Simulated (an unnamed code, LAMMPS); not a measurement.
# Forces and charges in aqueous K+ and HSO4-, 1.0 mol of salt per kg of water at 300 K (172 atoms), part 2 of 2

Aim: energy, forces, charges and density of states of aqueous K+ and HSO4-, 1.0 mol of salt per kg of water at 300 K (172 atoms) at a fixed geometry.

unnamed code; Kohn-Sham DFT, r2SCAN+D4, PAW (set soft_2), plane waves.

The cell: 59 O, 1 S, 111 H and 1 K. The network of contacts between molecules at the start is that of the classical potential that made the cell. The concentration wasn't checked against solubility and may exceed it. The density was typed from a rule of thumb and may lie off the real one at this temperature. Only the Γ point is sampled, in a cell whose shortest periodic width is 12 Å.

So far: Starting point; The classical run that made the cell; Plane-wave single point.

## Step 4: Distances and neighbours

These statistics describe the geometry on which the runs were made.

Density 1.08 g/cm³, 10.03 Å³ an atom.

Pair distribution functions g(r), in bins of 0.2 Å:

| r (Å) | total | H-H | H-O | H-K | H-S | O-O | O-K |
| --- | --- | --- | --- | --- | --- | --- | --- |
| 0.90 | 2.69 | 0.00 | 6.05 | 0.00 | 0.00 | 0.00 | 0.00 |
| 1.10 | 2.47 | 0.00 | 5.60 | 0.00 | 0.00 | 0.00 | 0.00 |
| 1.30 | 0.00 | 0.00 | 0.00 | 0.00 | 0.00 | 0.00 | 0.00 |
| 1.50 | 0.11 | 0.00 | 0.09 | 0.00 | 0.00 | 0.00 | 0.00 |
| 1.70 | 1.56 | 2.40 | 1.22 | 0.00 | 0.00 | 0.00 | 0.00 |
| 1.90 | 0.58 | 0.33 | 1.00 | 0.00 | 0.00 | 0.00 | 0.00 |
| 2.10 | 0.65 | 0.85 | 0.66 | 0.00 | 1.30 | 0.00 | 0.00 |
| 2.30 | 0.65 | 1.38 | 0.16 | 0.00 | 0.00 | 0.07 | 0.00 |
| 2.50 | 0.79 | 1.33 | 0.33 | 0.00 | 1.01 | 0.63 | 1.90 |
| 2.70 | 0.84 | 0.84 | 0.49 | 0.83 | 1.64 | 2.11 | 3.13 |
| 2.90 | 1.00 | 0.88 | 0.81 | 0.70 | 0.78 | 2.20 | 1.46 |
| 3.10 | 1.01 | 0.63 | 1.28 | 1.92 | 0.66 | 1.32 | 1.27 |
| 3.30 | 1.10 | 0.71 | 1.49 | 2.85 | 0.57 | 0.93 | 2.14 |
| 3.50 | 1.11 | 1.00 | 1.35 | 0.00 | 0.00 | 0.73 | 0.91 |
| 3.70 | 1.06 | 1.21 | 1.03 | 1.83 | 0.46 | 0.63 | 0.00 |
| 3.90 | 1.03 | 1.17 | 0.93 | 0.39 | 3.25 | 0.83 | 0.73 |
| 4.10 | 1.06 | 1.11 | 1.04 | 0.74 | 0.38 | 1.03 | 0.00 |
| 4.30 | 0.99 | 1.07 | 0.91 | 0.66 | 1.30 | 1.06 | 1.26 |
| 4.50 | 1.06 | 1.04 | 1.06 | 0.61 | 0.91 | 1.10 | 2.34 |
| 4.70 | 1.02 | 0.97 | 1.03 | 1.70 | 1.41 | 1.03 | 1.58 |
| 4.90 | 0.93 | 0.95 | 0.87 | 1.05 | 1.04 | 1.10 | 0.47 |
| 5.10 | 0.99 | 0.96 | 0.97 | 1.18 | 0.47 | 1.17 | 1.32 |
| 5.30 | 1.08 | 1.03 | 1.10 | 1.10 | 1.52 | 1.19 | 1.67 |
| 5.50 | 0.97 | 0.95 | 1.02 | 1.24 | 0.81 | 0.85 | 0.37 |
| 5.70 | 0.98 | 1.02 | 0.97 | 0.38 | 1.15 | 0.85 | 1.44 |
| 5.90 | 0.95 | 0.97 | 0.95 | 1.62 | 0.88 | 0.90 | 0.34 |

Bonds by pair of elements; cutoffs follow the first minimum of g(r), held within bounds set by covalent radii, and pairs that aren't listed don't count as bonded:

| pair A-B | cutoff (Å) | bonds | mean length (Å) | spread (Å) | shortest (Å) | B about A | A about B |
| --- | --- | --- | --- | --- | --- | --- | --- |
| H-O | 1.21 | 111 | 1 | 0.003 | 0.967 | 1 | 1.88 |
| O-K | 3.15 | 5 | 2.75 | 0.18 | 2.47 | 0.085 | 5 |
| O-S | 2.02 | 4 | 1.49 | 0.085 | 1.43 | 0.068 | 4 |

How many atoms have how many bonded neighbours:

| element | mean | 1 | 2 | 3 | 4 | 5 |
| --- | --- | --- | --- | --- | --- | --- |
| H | 1 | 111 | 0 | 0 | 0 | 0 |
| K | 5 | 0 | 0 | 0 | 0 | 1 |
| O | 2.03 | 2 | 53 | 4 | 0 | 0 |
| S | 4 | 0 | 0 | 0 | 1 | 0 |

Bond angles (no mean is given where the spread exceeds 20°):

| angle | count | mean (°) | spread (°) |
| --- | --- | --- | --- |
| H-O-H | 55 | 110 | 0 |
| O-K-O | 10 | - | - |
| H-O-K | 8 | - | - |
| O-S-O | 6 | 109 | 4.9 |
| H-O-S | 1 | 110 | 0 |

Hydrogen bonds between water molecules (O–O under 3.5 Å, H–O···O angle under 30°):

| hydrogen bonds to other water | molecules |
| --- | --- |
| 0 | 0 |
| 1 | 0 |
| 2 | 8 |
| 3 | 22 |
| 4 | 23 |
| 5 | 2 |

First shells of the ions:

| ion | count | shell | mean number |
| --- | --- | --- | --- |
| K | 1 | water O within 3.6 A | 6 |

Bond length by coordination (bonds to H left out):

| element | coordination | atoms | mean bond length (Å) |
| --- | --- | --- | --- |
| O | 1 | 2 | 1.44 |
| O | 2 | 2 | 1.85 |
| O | 3 | 4 | 2.82 |

Counting bonds as in the table, all H atoms have 1, all K atoms have 5, 90 % of O atoms have 2 and all S atoms have 4 bonded neighbours. The 55 water molecules hold 3.35 hydrogen bonds each to other water on average, with a mean O–O distance of 2.85 Å. Ion shells in this frame: K 6.0 (water O within 3.6 Å).

A closer look about S2, which bears the longest force: 10 atoms, nearest first, numbered in the order of the input, with positions taken from that point.

| atom | x | y | z | distance (Å) | bonds | Löwdin charge (e) | Fx | Fy | Fz (eV/Å) |
| --- | --- | --- | --- | --- | --- | --- | --- | --- | --- |
| S2 | 0.00 | 0.00 | 0.00 | 0.00 | 4 | 2.55 | 3.17 | -1.69 | -2.18 |
| O5 | 0.48 | 1.06 | 0.84 | 1.43 | 1 | -0.77 | -0.36 | 0.96 | 1.07 |
| O3 | -1.43 | 0.00 | -0.19 | 1.44 | 1 | -0.74 | -0.05 | -0.01 | -0.78 |
| O4 | 0.54 | -1.30 | 0.36 | 1.45 | 2 | -0.82 | -0.78 | -0.20 | 1.03 |
| O1 | 0.69 | 0.22 | -1.47 | 1.64 | 2 | -0.69 | -2.42 | 0.50 | 0.63 |
| H6 | 1.65 | 0.18 | -1.39 | 2.17 | 1 | 0.42 | 0.58 | 0.12 | 0.58 |
| H146 | -2.14 | 0.85 | 0.90 | 2.47 | 1 | 0.38 | -1.27 | 0.54 | 0.89 |
| H60 | -1.87 | 0.46 | -1.94 | 2.73 | 1 | 0.40 | -0.93 | -1.16 | -1.04 |
| H48 | -0.31 | -1.95 | 1.95 | 2.77 | 1 | 0.40 | -1.19 | -0.61 | 0.24 |
| H101 | 1.66 | 2.15 | 0.75 | 2.82 | 1 | 0.40 | 1.20 | 0.18 | 0.11 |

The column of bonds counts only the pairs H-O within 1.21 Å, O-K within 3.15 Å, O-S within 2.02 Å; other neighbours, such as metal atoms beside each other in a compound, aren't counted, and periodic images can show an atom twice.

## Step 5: Summary of results

| Item | Value |
| --- | --- |
| free energy per atom | -219.6707 eV/atom |
| pressure | -4.137 GPa |
| r.m.s. force component | 0.7346 eV/Å |
| gap (highest filled to lowest empty level) | 4.784 eV |
| wall time of the 1 DFT run | 35 s |

Between filled and empty levels lie 4.78 eV (at Γ alone); a semilocal functional tends to put such gaps too low. In a disordered cell it changes from sample to sample and from frame to frame. Counting bonds as in the table, all H atoms have 1, all K atoms have 5, 90 % of O atoms have 2 and all S atoms have 4 bonded neighbours. The 55 water molecules hold 3.35 hydrogen bonds each to other water on average, with a mean O–O distance of 2.85 Å.

What to keep in mind: The force components of 0.73 eV/Å r.m.s. hold both thermal displacement and the mismatch between the potential that made the cell and DFT, above all in bond lengths inside molecules. The pressure of -4.1 GPa is that of one thermal frame, in which the classical model's bond lengths enter as well as the volume, without the kinetic term and with the strain of bonds inside molecules.

Wall times in the study that this comes from, which may hold more runs than are used here (KH111SO59, 172 atoms), on shared hosts:

| program | run | level | k-mesh | cutoff | hardware | wall time |
| --- | --- | --- | --- | --- | --- | --- |
| unnamed code | SCF and DOS | r2SCAN+D4 | 1×1×1 | 500 eV | 8 threads of Arm Neoverse V2 | 35 s |

[Hosts, paths, dates, database ids (printed as entryN), source tags and the programs' standing remarks are cut or masked in the printed files.]
